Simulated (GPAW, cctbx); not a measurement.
# How far are the atoms of Mg2Ge2Bi from free atoms?

Question: by how much does bonding change the X-ray structure factors of Mg2Ge2Bi, how firmly does DFT give the change, and what does a routine refinement make of it?

The start was made by putting kin elements into a known structure type; the compound need not exist, or be stable, in this form. All numbers below are calculated.

### 1. Find the equilibrium geometry

The density hangs on the geometry, so cell and atoms are relaxed first, with the symmetry held. The cutoff is set higher than for the density because stress converges slowly with plane waves.

Settings: GPAW 26.7.0, PBE, 570 eV, 5×5×5 k-points, Fermi–Dirac width 0.1 eV, BFGS to 0.03 eV/Å.

```text
cell
1.0
     4.556000000    0.000000000    0.000000000
     0.000000000    4.556000000    0.000000000
    -2.278000000   -2.278000000    5.413000000
Bi Ge Mg
1 2 2
Direct
0.000000000 0.000000000 0.000000000
0.626700000 0.626700000 0.253400000
0.373300000 0.373300000 0.746600000
0.750000000 0.250000000 0.500000000
0.250000000 0.750000000 0.500000000
```

```console
$ OMP_NUM_THREADS=1 mpirun -n 4 gpaw python run.py > gpaw.log
```

```text
BFGS:    0      -16.483384        2.004934
BFGS:    1      -16.602675        1.849850
BFGS:    2      -16.935857        0.264118
BFGS:    3      -16.938379        0.163607
...
BFGS:    6      -16.944807        0.124858
BFGS:    7      -16.946501        0.074962
BFGS:    8      -16.946807        0.024467
cell  4.6318 4.6318 6.3400  111.43 111.43 90.00
volume 116.461 A^3, largest force 0.024 eV/A, largest stress 0.10 GPa
```

After 8 steps the volume has changed by +3.7 % and the energy by -0.463 eV; the largest stress left is 0.10 GPa. It took 99 s on 4 cores of Intel(R) Xeon(R) Platinum 8488C (Sapphire Rapids) (shared host), peak memory 1.2 GiB.

Relaxed structure: I4/mmm (no. 139), a = 4.6318 Å, b = 4.6318 Å, c = 10.8570 Å, α = 90.00°, β = 90.00°, γ = 90.00°.

| atom | mult. | x | y | z |
| --- | --- | --- | --- | --- |
| Bi1 | 2 | 0 | 0 | 0 |
| Ge1 | 4 | 1/2 | 1/2 | 0.1110 |
| Mg1 | 4 | 1/2 | 0 | 1/4 |

### 2. Density and charge transfer

X-rays see the whole electron density, so the PAW density is rebuilt with its core regions. Subtracting spherical free atoms from the same code cancels the cores and leaves the deformation density Δρ, the part due to bonding.

Settings: PBE, 450 eV, 6×6×6 k-points, Fermi–Dirac width 0.1 eV; primitive cell of 5 atoms.

```console
$ OMP_NUM_THREADS=1 mpirun -n 4 gpaw python run.py > gpaw.log
```

```text
|iter:   1|       0s |  -17.099104 | -0.07 |       |
|iter:   2|       1s |  -17.023064 | -2.17 | -1.31 |
|iter:   3|       2s |  -16.814979 | -2.01 | -1.36 |
...
|iter:   8|       7s |  -16.817820c| -6.31 | -3.97 |
|iter:   9|       8s |  -16.817822c| -7.06 | -4.55c|
|iter:  10|       8s |  -16.817822c| -7.81c| -5.19c|
```

```text
gpts.py:43: UserWarning: Initial realspace grid (24,24,32) inconsistent with symmetries.
gpts.py:43: UserWarning: Initial realspace grid (24,24,32) inconsistent with symmetries.
gpts.py:43: UserWarning: Initial realspace grid (24,24,32) inconsistent with symmetries.
gpts.py:43: UserWarning: Initial realspace grid (24,24,32) inconsistent with symmetries.
gpts.py:70: UserWarning: Using symmetrized grid: (32,32,32).
gpts.py:70: UserWarning: Using symmetrized grid: (32,32,32).
gpts.py:70: UserWarning: Using symmetrized grid: (32,32,32).
gpts.py:70: UserWarning: Using symmetrized grid: (32,32,32).
grid (64, 64, 64)  electrons 171.000  moved by bonding 0.773 e
deformation density beyond 0.5 A of the nuclei: max 0.130, min -0.048 e/A^3
atom        x       y       z   Voronoi charge  moment
Bi1    0.0000  0.0000  0.0000      0.139       0.00
Ge2    0.6110  0.6110  0.2221     -0.219       0.00
Ge3    0.3890  0.3890  0.7779     -0.219       0.00
Mg4    0.7500  0.2500  0.5000      0.150       0.00
Mg5    0.2500  0.7500  0.5000      0.150       0.00
mean inner potential of superposed free atoms 15.640 V
total magnetic moment 0.000 muB
```

Deformation density in a plane through the shortest contact of the Ge atom at the origin, in 0.01 e/Å³ (clipped at ±99); x from -1.6 to 4.0 Å, y from 2.4 down to -2.4 Å:

```text
  .   .  -2  -3  -1   0   0  -1  -1   0   0  -1  -3  -2   .   .
  .   .  -3  -2  -1   0   0   0   0   0   0  -1  -2  -3   .   .
 -3  -2  -1   1   1   0   0   0   0   0   0   1   1  -1  -2  -3
 -2   0   3   4   2   0   0   0   0   0   0   2   4   3   0  -2
  0   2   4   3  -1  -3  -1   3   3  -1  -3  -1   3   4   2   0
  0   2   2  -1   .  -3  -1   8   8  -1  -3   .  -1   2   2   0
  0   1   1  -2   .   .  -2  11  11  -2   .   .  -2   1   1   0
  0   2   2  -1   .  -3  -1   8   8  -1  -3   .  -1   2   2   0
  0   2   4   3  -1  -3  -1   3   3  -1  -3  -1   3   4   2   0
 -2   0   3   4   2   0   0   0   0   0   0   2   4   3   0  -2
 -3  -2  -1   1   1   0   0   0   0   0   0   1   1  -1  -2  -3
  .   .  -3  -2  -1   0   0   0   0   0   0  -1  -2  -3   .   .
  .   .  -2  -3  -1   0   0  -1  -1   0   0  -1  -3  -2   .   .
```

Atoms in or within 0.15 Å of the plane: Ge (0.0, 0.0), Ge (2.4, 0.0), Mg (-1.5, 2.3), Mg (-1.5, -2.3), Mg (3.9, 2.3), Mg (3.9, -2.3) Å. Dots mark points within about 0.45 Å of a nucleus; large values next to them are atomic features.

Ge gains most (-0.22 e) and Mg loses most (+0.15 e), which isn't the order of electronegativity: valence and coordination count too, and Voronoi cells cut space at the midplane whatever the atoms' sizes. Such charges fall far short of formal ones, since overlapping free atoms already put density on their neighbours. Along the shortest contact from the Ge atom at the map's origin, Ge–Ge at 2.41 Å, Δρ is +0.13 e/Å³ at the midpoint: a bond charge, the mark of covalency. At the midpoints of other shortest contacts it is +0.04 (Ge–Mg, 2.76 Å) and 0.00 (Mg–Mg, 3.27 Å) e/Å³. Point values carry grid noise of about 0.01 e/Å³. The run needed 10 iterations, 18 s.

### 3. Structure factors

The Fourier components of Δρ, added to those of the free atoms, give the static X-ray structure factors; the Mott–Bethe relation turns them into the Fourier components V of the potential that fast electrons feel.

```text
static structure factors of the conventional cell: F in electrons, V (Mott-Bethe) in volts
   h  k  l      d  |F| table  |F| free   |F| DFT   change   |V| free  |V| DFT  change %
   0  0  2  5.4285   136.350   136.103   136.144    0.041     2.457    2.433     -1.0
   1  0  1  4.2603    65.733    65.591    65.169   -0.422     0.828    0.979     18.2
   1  1  0  3.2752   219.989   219.947   220.485    0.537     5.499    5.386     -2.1
   1  0  3  2.8517   197.340   197.312   197.462    0.150     5.207    5.183     -0.5
   1  1  2  2.8043   198.604   198.554   198.212   -0.342     5.847    5.900      0.9
   0  0  4  2.7142    80.643    80.517    79.920   -0.597     1.925    2.012      4.5
   2  0  0  2.3159   271.845   271.667   271.160   -0.508     7.423    7.477      0.7
   2  0  2  2.1302   118.703   118.721   118.904    0.183     1.930    1.914     -0.8
   1  1  4  2.0899    10.450    10.659    10.999    0.340     1.105    1.135      2.6
   2  1  1  2.0347    59.668    59.785    59.906    0.122     0.662    0.652     -1.5
   1  0  5  1.9661   220.737   220.496   219.836   -0.660     5.011    5.062      1.0
   0  0  6  1.8095    51.335    51.563    52.141    0.578     0.138    0.101    -27.0
   2  1  3  1.7978   173.721   173.557   173.331   -0.227     3.580    3.595      0.4
   2  0  4  1.7618    72.646    72.806    73.196    0.391     1.282    1.258     -1.9
```

The largest X-ray change is -0.66 e on 105, 0.3 % of |F|. For electrons V goes as (Z − F)/g², so a change of F counts against Z − F, which is small at low angle and wherever the atoms' terms cancel: |V| of 006 moves by -27.0 % (0.14 to 0.10 V) against +1.1 % in |F|. The last three rows still change by up to 0.58 e; the table stops while the angles are still low. The tabulated Hartree–Fock atoms differ from the free DFT atoms by up to 0.25 e, so the choice of reference atom matters too.

### 4. The functional ladder

The same geometry is run with other functionals, to see whether the bonding signal is larger than the spread between approximations. Free atoms are LDA for LDA and PBE otherwise. Any other changed setting is in the row's label.

| run | ΔF 105 (e) | ΔF 004 (e) | ΔF 006 (e) | q(Ge) (e) | moved (e) | time |
| --- | --- | --- | --- | --- | --- | --- |
| PBE | -0.660 | -0.597 | +0.578 | -0.219 | 0.773 | 18 s |
| LDA | -0.656 | -0.589 | +0.559 | -0.214 | 0.751 | 20 s |
| RPBE | -0.664 | -0.605 | +0.571 | -0.225 | 0.815 | 23 s |

At the base's settings ΔF(105) spans -0.664 to -0.656 e, a spread of 1 % of the PBE value; over the three listed reflections the spread is at most 3 %, so sign and size hold across the functionals. Times are from shared hosts.

### 5. Refining ordinary atoms against data with bonding

Routine crystallography fits spherical atoms. To see the bias, intensities are simulated from tabulated atoms plus the DFT change ΔF, so that bonding alone can misfit (3916 reflections of the full sphere, merged to the counts below, to 0.5 Å, 1.5 % proportional noise plus counting noise, assumed isotropic U as listed, Δρ smeared by the mean U) and refined with cctbx over different ranges.

```
                    range  data      R1  GooF  U Bi1 (true 0.0023)  U Ge1 (true 0.0033)  U Mg1 (true 0.0045)  largest shift (Å)  Δρ max, min (e/Å³)
                 all data   327  0.0029  0.98               0.0023               0.0033               0.0045             0.0001         0.35, -0.34
 low resolution, d > 0.84    82  0.0027  0.89               0.0023               0.0033               0.0047             0.0002         0.27, -0.12
     high order, d < 0.75   217  0.0030  1.01               0.0023               0.0033               0.0045             0.0001         0.27, -0.23
occupancies free, d > 0.7   133  0.0027  0.94               0.0023               0.0033               0.0043             0.0002         0.22, -0.16
```

With all data GooF is 0.98, so at this noise the bonding hardly shows; the top residual peak lies 1.64 Å from Bi and 2.03 Å from Ge. No U is off by more than 3 s.u. at low resolution. With Bi1 held at 1 and the scale free, the other occupancies refine to Ge1 1.000(0.001) and Mg1 0.995(0.003), within three s.u. of full.

### 6. Answer

Bonding moves 0.77 e in the primitive cell of Mg2Ge2Bi and changes the structure factors of the conventional cell in the table above by at most 0.66 e (105, 0.3 %), and among reflections above 2 % of the strongest by up to 3.2 % (114). The shortest bond, Ge–Ge, has Δρ = +0.13 e/Å³ at its midpoint, a covalent bond charge. At the base's settings ΔF(105) spans -0.664 to -0.656 e, a spread of 1 % of the PBE value; over the three listed reflections the spread is at most 3 %, so sign and size hold across the functionals. With all data GooF is 0.98, so at this noise the bonding hardly shows. Limits: static density, frozen cores, no spin–orbit coupling.

[Outputs are excerpts: Python notices, other lines and further rows are left out; steps that failed or that the build refused (PBEsol, TPSS) are not shown.]

[Logs are printed without paths, hosts, clocks, repeated set-up lines and the standing remarks that a program may print on its own settings, such as how far it seeks lower states.]
